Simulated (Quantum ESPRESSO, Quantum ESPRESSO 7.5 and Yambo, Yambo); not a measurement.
**Quasiparticle gap of SnO2 (1T monolayer) in Yambo**

Wanted: ground state, empty states, screening and self-energy for SnO2 (1T monolayer).

Calculated with Quantum ESPRESSO 7.5 and Yambo 5.3.0; PBE and many-body steps on it, plane waves.

## (1) Set-up

The cell holds 3 atoms: 1 Sn and 2 O. Cell: a = 3.235 Å, b = 3.235 Å, c = 14.000 Å, α = 90.0°, β = 90.0°, γ = 120.0°. Vacuum lies along c.

The structure was relaxed with PBE. The runs that relaxed it are not among those shown.

## (2) Ground state

This step: Quantum ESPRESSO 7.5; DFT, PBE, plane waves, norm-conserving pseudopotentials.

The ground-state density comes first.

pw.in reads:

```
&control
  calculation = 'scf'
  prefix = 'x'
  outdir = 'o'
  pseudo_dir = 'pseudo'
/
&system
  ibrav = 0
  nat = 3
  ntyp = 2
  ecutwfc = 84.0
  nbnd = 22
  force_symmorphic = .true.
/
&electrons
  conv_thr = 1e-10
  electron_maxstep = 80
  mixing_beta = 0.5
/
ATOMIC_SPECIES
  Sn 118.71 Sn.upf
  O 15.999 O.upf
CELL_PARAMETERS angstrom
  3.2351334295 0.0000000001 0.0000000000
  -1.6175667149 2.8017077345 0.0000000000
  0.0000000000 0.0000000000 14.0000000000
ATOMIC_POSITIONS crystal
  Sn 0.0000000000 0.0000000000 0.5000000000
  O 0.3333333333 0.6666666667 0.5723436290
  O 0.6666666667 0.3333333333 0.4276563710
K_POINTS automatic
  12 12 1 0 0 0
```

Run with:

```console
> OMP_NUM_THREADS=1 mpirun -n 4 pw.x -nk 4 -in pw.in > pw.out
```

Output:

```text
Program PWSCF v.7.5 starts

     This program is part of the open-source Quantum ESPRESSO suite
     for quantum simulation of materials; please cite
         "P. Giannozzi et al., J. Phys.:Condens. Matter 21 395502 (2009);
         "P. Giannozzi et al., J. Phys.:Condens. Matter 29 465901 (2017);
         "P. Giannozzi et al., J. Chem. Phys. 152 154105 (2020);
     in publications or presentations arising from this work. More details at
     Message from routine setup:
     using ibrav=0 with symmetry is DISCOURAGED, use correct ibrav instead

     G-vector sticks info

     bravais-lattice index     =            0
     lattice parameter (alat)  =       6.1135  a.u.
     unit-cell volume          =     856.3271 (a.u.)^3
     number of atoms/cell      =            3
     number of atomic types    =            2
     number of electrons       =        34.00
     number of Kohn-Sham states=           22
     kinetic-energy cutoff     =      84.0000  Ry
     charge density cutoff     =     336.0000  Ry
     scf convergence threshold =      1.0E-10
     mixing beta               =       0.5000
     number of iterations used =            8  plain     mixing
     Exchange-correlation= PBE
                           (   1   4   3   4   0   0   0)

     celldm(1)=   6.113516  celldm(2)=   0.000000  celldm(3)=   0.000000
     celldm(4)=   0.000000  celldm(5)=   0.000000  celldm(6)=   0.000000

     crystal axes: (cart. coord. in units of alat)
               a(1) = (   1.000000   0.000000   0.000000 )
               a(2) = (  -0.500000   0.866025   0.000000 )
               a(3) = (   0.000000   0.000000   4.327488 )

     reciprocal axes: (cart. coord. in units 2 pi/alat)
               b(1) = (  1.000000  0.577350 -0.000000 )
               b(2) = ( -0.000000  1.154701  0.000000 )
               b(3) = (  0.000000 -0.000000  0.231081 )
     Pseudo is Norm-conserving + core correction, Zval = 22.0
     Generated using ONCVPSP code by D. R. Hamann
     Using radial grid of 1628 points,  6 beta functions with:
     Pseudo is Norm-conserving + core correction, Zval =  6.0
     Generated using ONCVPSP code by D. R. Hamann
     Using radial grid of  936 points,  5 beta functions with:
     Sn               22.00   118.71000     Sn( 1.00)
     O                 6.00    15.99900     O ( 1.00)

     12 Sym. Ops., with inversion, found

   Cartesian axes

     site n.     atom                  positions (alat units)
         1        Sn     tau(   1) = (   0.0000000   0.0000000   2.1637438  )
         2        O      tau(   2) = (  -0.0000000   0.5773503   2.4768100  )
         3        O      tau(   3) = (   0.5000000   0.2886751   1.8506777  )

     number of k points=    19
                       cart. coord. in units 2pi/alat
        k(    1) = (   0.0000000   0.0000000   0.0000000), wk =   0.0138889
        k(    2) = (  -0.0000000   0.0962250   0.0000000), wk =   0.0833333
        k(    3) = (  -0.0000000   0.1924501   0.0000000), wk =   0.0833333
        k(    4) = (  -0.0000000   0.2886751   0.0000000), wk =   0.0833333
        k(    5) = (  -0.0000000   0.3849002   0.0000000), wk =   0.0833333
        k(    6) = (  -0.0000000   0.4811252   0.0000000), wk =   0.0833333
        k(    7) = (   0.0000000  -0.5773503   0.0000000), wk =   0.0416667
        k(    8) = (   0.0833333   0.1443376   0.0000000), wk =   0.0833333
        k(    9) = (   0.0833333   0.2405626   0.0000000), wk =   0.1666667
        k(   10) = (   0.0833333   0.3367877   0.0000000), wk =   0.1666667
     [... 7 further rows ...]
        k(   18) = (   0.2500000   0.5292377   0.0000000), wk =   0.1666667
        k(   19) = (   0.3333333   0.5773503   0.0000000), wk =   0.0277778

     Dense  grid:    89057 G-vectors     FFT dimensions: (  36,  36, 160)

     Initial potential from superposition of free atoms

     starting charge      33.9985, renormalised to      34.0000
     Starting wfcs are   21 randomized atomic wfcs +    1 random wfcs

     per-process dynamical memory:    69.1 Mb

     Self-consistent Calculation

     iteration #  1     ecut=    84.00 Ry     beta= 0.50

     total energy              =    -509.01849071 Ry
     estimated scf accuracy    <       0.79421693 Ry

     iteration #  2     ecut=    84.00 Ry     beta= 0.50

     total energy              =    -509.25378888 Ry
     estimated scf accuracy    <       0.21570797 Ry

     iteration #  3     ecut=    84.00 Ry     beta= 0.50

     total energy              =    -509.29061709 Ry
     estimated scf accuracy    <       0.00636660 Ry

     iteration #  4     ecut=    84.00 Ry     beta= 0.50

     total energy              =    -509.29111005 Ry
     estimated scf accuracy    <       0.00031469 Ry

     iteration #  5     ecut=    84.00 Ry     beta= 0.50

     total energy              =    -509.29115225 Ry
     estimated scf accuracy    <       0.00001539 Ry

     iteration #  6     ecut=    84.00 Ry     beta= 0.50

     total energy              =    -509.29115785 Ry
     estimated scf accuracy    <       0.00000748 Ry

     iteration #  7     ecut=    84.00 Ry     beta= 0.50

     total energy              =    -509.29115535 Ry
     estimated scf accuracy    <       0.00000413 Ry

     iteration #  8     ecut=    84.00 Ry     beta= 0.50

     total energy              =    -509.29115674 Ry
     estimated scf accuracy    <       0.00000097 Ry

     iteration #  9     ecut=    84.00 Ry     beta= 0.50

     total energy              =    -509.29115683 Ry
     estimated scf accuracy    <       0.00000005 Ry

     iteration # 10     ecut=    84.00 Ry     beta= 0.50

     total energy              =    -509.29115684 Ry
     estimated scf accuracy    <          1.0E-09 Ry

     iteration # 11     ecut=    84.00 Ry     beta= 0.50

     total energy              =    -509.29115684 Ry
     estimated scf accuracy    <          7.3E-10 Ry

     iteration # 12     ecut=    84.00 Ry     beta= 0.50

     End of self-consistent calculation

          k = 0.0000 0.0000 0.0000 ( 11135 PWs)   bands (ev):

  -130.5232 -86.3667 -86.2832 -86.2832 -22.8676 -22.6825 -22.6825 -22.5011
   -22.5011 -20.6571 -18.9594  -6.4634  -4.1032  -4.1032  -3.6928  -3.6928
    -3.4834  -0.3953   2.7888   5.0243   5.4258   6.7273

          k =-0.0000 0.0962 0.0000 ( 11107 PWs)   bands (ev):

  -130.5232 -86.3667 -86.2835 -86.2833 -22.8439 -22.7305 -22.6676 -22.5169
   -22.5018 -20.6089 -18.8589  -6.6073  -4.4664  -4.2994  -3.8969  -3.5947
    -3.2905  -0.0514   3.0338   5.1309   5.5633   6.7648

          k =-0.0000 0.1925 0.0000 ( 11099 PWs)   bands (ev):

  -130.5231 -86.3666 -86.2844 -86.2835 -22.9004 -22.7491 -22.6307 -22.5430
   -22.5006 -20.4599 -18.6030  -7.0576  -5.1633  -4.6783  -4.0967  -3.4765
    -3.1594   0.7234   3.6085   5.4200   5.9766   6.7052

          k =-0.0000 0.2887 0.0000 ( 11109 PWs)   bands (ev):

     [... further k-points ...]

     highest occupied, lowest unoccupied level (ev):    -2.9469   -0.3953

!    total energy              =    -509.29115684 Ry
     estimated scf accuracy    <          3.4E-11 Ry

     The total energy is the sum of the following terms:
     one-electron contribution =   -1572.77055564 Ry
     hartree contribution      =     778.70160931 Ry
     xc contribution           =     -70.85611902 Ry
     ewald contribution        =     355.63390851 Ry

     convergence has been achieved in  12 iterations

     XML data file, charge density, pseudopotentials, collected wavefunctions

=------------------------------------------------------------------------------=
   JOB DONE.
=------------------------------------------------------------------------------=
```

Wall time 23 s (4 MPI ranks of Arm Neoverse V1, shared host); peak memory 0.49 GiB.

Numbers from this step:

| Item | Value |
| --- | --- |
| total energy | -6929.2592 eV |
| gap | 2.552 eV |
| k of the valence top | 0.25, 0.25, 0 |
| k of the conduction bottom | 0, 0, 0 |
| least direct gap | 3.088 eV |

The gap is indirect, with the least direct gap 0.54 eV higher.

## (3) Bands along the symmetry lines

Levels along a band path, at the cheap level, show where the edges lie and whether the meshes to come will hold them.

pw.in reads:

```
&control
  calculation = 'bands'
  prefix = 'x'
  outdir = 'o'
  pseudo_dir = 'pseudo'
/
&system
  ibrav = 0
  nat = 3
  ntyp = 2
  ecutwfc = 84.0
  nbnd = 23
  force_symmorphic = .true.
/
&electrons
  conv_thr = 1e-9
  electron_maxstep = 80
  diago_full_acc = .true.
  diago_thr_init = 5e-6
/
ATOMIC_SPECIES
  Sn 118.71 Sn.upf
  O 15.999 O.upf
CELL_PARAMETERS angstrom
  3.2351334295 0.0000000001 0.0000000000
  -1.6175667149 2.8017077345 0.0000000000
  0.0000000000 0.0000000000 14.0000000000
ATOMIC_POSITIONS crystal
  Sn 0.0000000000 0.0000000000 0.5000000000
  O 0.3333333333 0.6666666667 0.5723436290
  O 0.6666666667 0.3333333333 0.4276563710
K_POINTS crystal
  25
  0.00000000 0.00000000 0.00000000 1
  0.06250000 0.00000000 0.00000000 1
  0.12500000 0.00000000 0.00000000 1
  0.18750000 0.00000000 0.00000000 1
  0.25000000 0.00000000 0.00000000 1
  0.31250000 0.00000000 0.00000000 1
  0.37500000 0.00000000 0.00000000 1
  0.43750000 0.00000000 0.00000000 1
  0.50000000 0.00000000 0.00000000 1
  0.47916667 0.04166667 0.00000000 1
  0.45833333 0.08333333 0.00000000 1
  0.43750000 0.12500000 0.00000000 1
  0.41666666 0.16666666 0.00000000 1
  0.39583333 0.20833333 0.00000000 1
  0.37500000 0.25000000 0.00000000 1
  0.35416666 0.29166666 0.00000000 1
  0.33333333 0.33333333 0.00000000 1
  0.29166666 0.29166666 0.00000000 1
  0.25000000 0.25000000 0.00000000 1
  0.20833333 0.20833333 0.00000000 1
  0.16666666 0.16666666 0.00000000 1
  0.12500000 0.12500000 0.00000000 1
  0.08333333 0.08333333 0.00000000 1
  0.04166667 0.04166667 0.00000000 1
  0.00000000 0.00000000 0.00000000 1
```

Output:

```text
[banner, memory and clock lines left out]
Program PWSCF v.7.5 starts

     Atomic positions and unit cell read from directory:
     o/x.save/

     Message from routine setup:
     using ibrav=0 with symmetry is DISCOURAGED, use correct ibrav instead

     G-vector sticks info

     bravais-lattice index     =            0
     lattice parameter (alat)  =       6.1135  a.u.
     unit-cell volume          =     856.3271 (a.u.)^3
     number of atoms/cell      =            3
     number of atomic types    =            2
     number of electrons       =        34.00
     number of Kohn-Sham states=           23
     kinetic-energy cutoff     =      84.0000  Ry
     charge density cutoff     =     336.0000  Ry
     Exchange-correlation= PBE
                           (   1   4   3   4   0   0   0)

     celldm(1)=   6.113516  celldm(2)=   0.000000  celldm(3)=   0.000000
     celldm(4)=   0.000000  celldm(5)=   0.000000  celldm(6)=   0.000000

     crystal axes: (cart. coord. in units of alat)
               a(1) = (   1.000000   0.000000   0.000000 )
               a(2) = (  -0.500000   0.866025   0.000000 )
               a(3) = (   0.000000   0.000000   4.327488 )

     reciprocal axes: (cart. coord. in units 2 pi/alat)
               b(1) = (  1.000000  0.577350 -0.000000 )
               b(2) = ( -0.000000  1.154701  0.000000 )
               b(3) = (  0.000000 -0.000000  0.231081 )
     Pseudo is Norm-conserving + core correction, Zval = 22.0
     Generated using ONCVPSP code by D. R. Hamann
     Using radial grid of 1628 points,  6 beta functions with:
     Pseudo is Norm-conserving + core correction, Zval =  6.0
     Generated using ONCVPSP code by D. R. Hamann
     Using radial grid of  936 points,  5 beta functions with:
     Sn               22.00   118.71000     Sn( 1.00)
     O                 6.00    15.99900     O ( 1.00)

     12 Sym. Ops., with inversion, found

   Cartesian axes

     site n.     atom                  positions (alat units)
         1        Sn     tau(   1) = (   0.0000000   0.0000000   2.1637438  )
         2        O      tau(   2) = (  -0.0000000   0.5773503   2.4768100  )
         3        O      tau(   3) = (   0.5000000   0.2886751   1.8506777  )

     number of k points=    25
                       cart. coord. in units 2pi/alat
        k(    1) = (   0.0000000   0.0000000   0.0000000), wk =   0.0800000
        k(    2) = (   0.0625000   0.0360844   0.0000000), wk =   0.0800000
        k(    3) = (   0.1250000   0.0721688   0.0000000), wk =   0.0800000
[...]
[... 13 further rows ...]
        k(   24) = (   0.0416667   0.0721688   0.0000000), wk =   0.0800000
        k(   25) = (   0.0000000   0.0000000   0.0000000), wk =   0.0800000

     Dense  grid:    89057 G-vectors     FFT dimensions: (  36,  36, 160)

     The potential is recalculated from file :
     o/x.save/charge-density

     Starting wfcs are   21 randomized atomic wfcs +    2 random wfcs

     Band Structure Calculation

     End of band structure calculation

          k = 0.0000 0.0000 0.0000 ( 11135 PWs)   bands (ev):

  -130.5233 -86.3668 -86.2832 -86.2832 -22.8676 -22.6826 -22.6826 -22.5011
   -22.5011 -20.6570 -18.9593  -6.4634  -4.1031  -4.1031  -3.6928  -3.6928
    -3.4834  -0.3953   2.7888   5.0243   5.4258   6.7273   8.3148

          k = 0.0625 0.0361 0.0000 ( 11105 PWs)   bands (ev):

  -130.5232 -86.3668 -86.2834 -86.2833 -22.8533 -22.7102 -22.6740 -22.5107
[...]
-3.3403  -0.1946   2.9303   5.0848   5.5031   6.7519   8.1077

          k = 0.1250 0.0722 0.0000 ( 11117 PWs)   bands (ev):

[...]
-3.2137   0.3089   3.3008   5.2576   5.7358   6.7668   7.7493

[...]
k = 0.0417 0.0722 0.0000 ( 11105 PWs)   bands (ev):

[...]
-3.3144  -0.1319   2.9755   5.1047   5.5289   6.7581   8.0504

          k = 0.0000 0.0000 0.0000 ( 11135 PWs)   bands (ev):

  -130.5233 -86.3668 -86.2832 -86.2832 -22.8676 -22.6826 -22.6826 -22.5011
   -22.5011 -20.6570 -18.9593  -6.4634  -4.1031  -4.1031  -3.6928  -3.6928
    -3.4834  -0.3953   2.7888   5.0243   5.4258   6.7273   8.3148

     XML data file, pseudopotentials, collected wavefunctions
```

The job ended after 7.4 s (4 MPI ranks; peak memory 0.37 GiB; 29 s of CPU time).

Numbers from this step:

| Quantity | Value |
| --- | --- |
| gap | 2.552 eV |
| k of the valence top | 0.25, 0.25, 0 |
| k of the conduction bottom | 0, 0, 0 |
| least direct gap | 3.088 eV |

The gap is 2.552 eV, as in the run before at this level.

Electronic bands along the path, in eV, zero at the top of the highest filled band:

```tsv
point	band 14	band 15	band 16	band 17	band 18	band 19	band 20	band 21
Γ	-1.16	-0.75	-0.75	-0.54	2.55	5.74	7.97	8.37
halfway	-2.14	-1.24	-0.46	-0.14	4.48	7.06	8.76	9.55
M	-2.84	-1.12	-0.40	-0.13	5.31	7.41	10.35	11.47
halfway	-3.23	-1.72	-0.36	-0.05	5.74	8.32	10.28	11.42
K	-3.47	-2.51	-0.14	-0.14	6.14	9.76	10.25	10.25
halfway	-2.40	-1.17	-0.66	-0.08	4.89	7.68	8.68	9.79
Γ	-1.16	-0.75	-0.75	-0.54	2.55	5.74	7.97	8.37
```

## (4) Empty states on the mesh, 9×9×1 mesh, 263 bands

The sums over transitions need many empty states on a uniform mesh; this step solves for them.

pw.in reads:

```
&control
  calculation = 'nscf'
  prefix = 'x'
  outdir = 'o'
  pseudo_dir = 'pseudo'
/
&system
  ibrav = 0
  nat = 3
  ntyp = 2
  ecutwfc = 84.0
  nbnd = 263
  force_symmorphic = .true.
/
&electrons
  conv_thr = 1e-9
  electron_maxstep = 80
  diago_full_acc = .true.
  diago_thr_init = 5e-6
/
ATOMIC_SPECIES
  Sn 118.71 Sn.upf
  O 15.999 O.upf
CELL_PARAMETERS angstrom
  3.2351334295 0.0000000001 0.0000000000
  -1.6175667149 2.8017077345 0.0000000000
  0.0000000000 0.0000000000 14.0000000000
ATOMIC_POSITIONS crystal
  Sn 0.0000000000 0.0000000000 0.5000000000
  O 0.3333333333 0.6666666667 0.5723436290
  O 0.6666666667 0.3333333333 0.4276563710
K_POINTS automatic
  9 9 1 0 0 0
```

Output:

```text
[banner, memory and clock lines left out]
Program PWSCF v.7.5 starts

     Atomic positions and unit cell read from directory:
     o/x.save/

     Message from routine setup:
     using ibrav=0 with symmetry is DISCOURAGED, use correct ibrav instead

     G-vector sticks info

     bravais-lattice index     =            0
     lattice parameter (alat)  =       6.1135  a.u.
     unit-cell volume          =     856.3271 (a.u.)^3
     number of atoms/cell      =            3
     number of atomic types    =            2
     number of electrons       =        34.00
     number of Kohn-Sham states=          263
     kinetic-energy cutoff     =      84.0000  Ry
     charge density cutoff     =     336.0000  Ry
     Exchange-correlation= PBE
                           (   1   4   3   4   0   0   0)

     celldm(1)=   6.113516  celldm(2)=   0.000000  celldm(3)=   0.000000
     celldm(4)=   0.000000  celldm(5)=   0.000000  celldm(6)=   0.000000

     crystal axes: (cart. coord. in units of alat)
               a(1) = (   1.000000   0.000000   0.000000 )
               a(2) = (  -0.500000   0.866025   0.000000 )
               a(3) = (   0.000000   0.000000   4.327488 )

     reciprocal axes: (cart. coord. in units 2 pi/alat)
               b(1) = (  1.000000  0.577350 -0.000000 )
               b(2) = ( -0.000000  1.154701  0.000000 )
               b(3) = (  0.000000 -0.000000  0.231081 )
     Pseudo is Norm-conserving + core correction, Zval = 22.0
     Generated using ONCVPSP code by D. R. Hamann
     Using radial grid of 1628 points,  6 beta functions with:
     Pseudo is Norm-conserving + core correction, Zval =  6.0
     Generated using ONCVPSP code by D. R. Hamann
     Using radial grid of  936 points,  5 beta functions with:
     Sn               22.00   118.71000     Sn( 1.00)
     O                 6.00    15.99900     O ( 1.00)

     12 Sym. Ops., with inversion, found

   Cartesian axes

     site n.     atom                  positions (alat units)
         1        Sn     tau(   1) = (   0.0000000   0.0000000   2.1637438  )
         2        O      tau(   2) = (  -0.0000000   0.5773503   2.4768100  )
         3        O      tau(   3) = (   0.5000000   0.2886751   1.8506777  )

     number of k points=    12
                       cart. coord. in units 2pi/alat
        k(    1) = (   0.0000000   0.0000000   0.0000000), wk =   0.0246914
        k(    2) = (  -0.0000000   0.1283001   0.0000000), wk =   0.1481481
        k(    3) = (  -0.0000000   0.2566001   0.0000000), wk =   0.1481481
[...]
k(   11) = (   0.2222222   0.5132002   0.0000000), wk =   0.2962963
        k(   12) = (   0.3333333   0.5773503   0.0000000), wk =   0.0493827

     Dense  grid:    89057 G-vectors     FFT dimensions: (  36,  36, 160)

     The potential is recalculated from file :
     o/x.save/charge-density

     Starting wfcs are   21 randomized atomic wfcs +  242 random wfcs

     Band Structure Calculation

     End of band structure calculation

          k = 0.0000 0.0000 0.0000 ( 11135 PWs)   bands (ev):

  -130.5233 -86.3668 -86.2832 -86.2832 -22.8676 -22.6826 -22.6826 -22.5011
   -22.5011 -20.6570 -18.9593  -6.4634  -4.1031  -4.1031  -3.6928  -3.6928
    -3.4834  -0.3953   2.7888   5.0243   5.4258   6.7273   8.3148   8.3148
[...]
[... 21 further rows ...]
[...]
85.0873  85.1329  85.4867  85.5704  85.5704  85.9188  85.9188

          k =-0.0000 0.1283 0.0000 ( 11121 PWs)   bands (ev):

[...]
[... 21 further rows ...]
[...]
86.4480  86.5687  86.8568  86.8745  87.3259  87.3930  87.5220

          k =-0.0000 0.2566 0.0000 ( 11095 PWs)   bands (ev):

[...]
32.9915  33.0440  33.5852  33.8976  34.3506  34.8195  34.9646  35.3721
     [... 21 further rows ...]
    85.3240  85.6264  85.7294  86.0765  86.1622  86.3167  86.3830  87.3320
    87.4761  87.7737  88.0054  88.3966  88.5996  88.6172  88.9808

          k =-0.0000 0.3849 0.0000 ( 11114 PWs)   bands (ev):

     [... further k-points ...]

     highest occupied, lowest unoccupied level (ev):    -2.9513   -0.3953

     XML data file, pseudopotentials, collected wavefunctions
```

The job ended after 1.7 min (4 MPI ranks; peak memory 1.2 GiB; 6.8 min of CPU time).

Numbers from this step:

```
gap                                                           : 2.556 eV
k of the valence top                                          : 0.2222, 0.2222, 0
k of the conduction bottom                                    : 0, 0, 0
least direct gap                                              : 3.088 eV
k points computed                                             : 12
lowest point of the top converged band, above the valence top : 88.8701 eV
```

On this mesh the gap is 2.556 eV.

(Continued in part 2 of 2.)

[Paths, hosts, dates, memory and timing lines, banners, echoed tables and standing remarks are left out of the program output.]

[Logs are printed without paths, hosts, clocks, repeated set-up lines and the standing remarks that a program may print on its own settings, such as how far it seeks lower states.]

[Runs of the session that timed out or met a known fault of the program may be left out.]

[Hosts, paths, dates, database ids (printed as entryN), source tags and the programs' standing remarks are cut or masked in the printed files.]
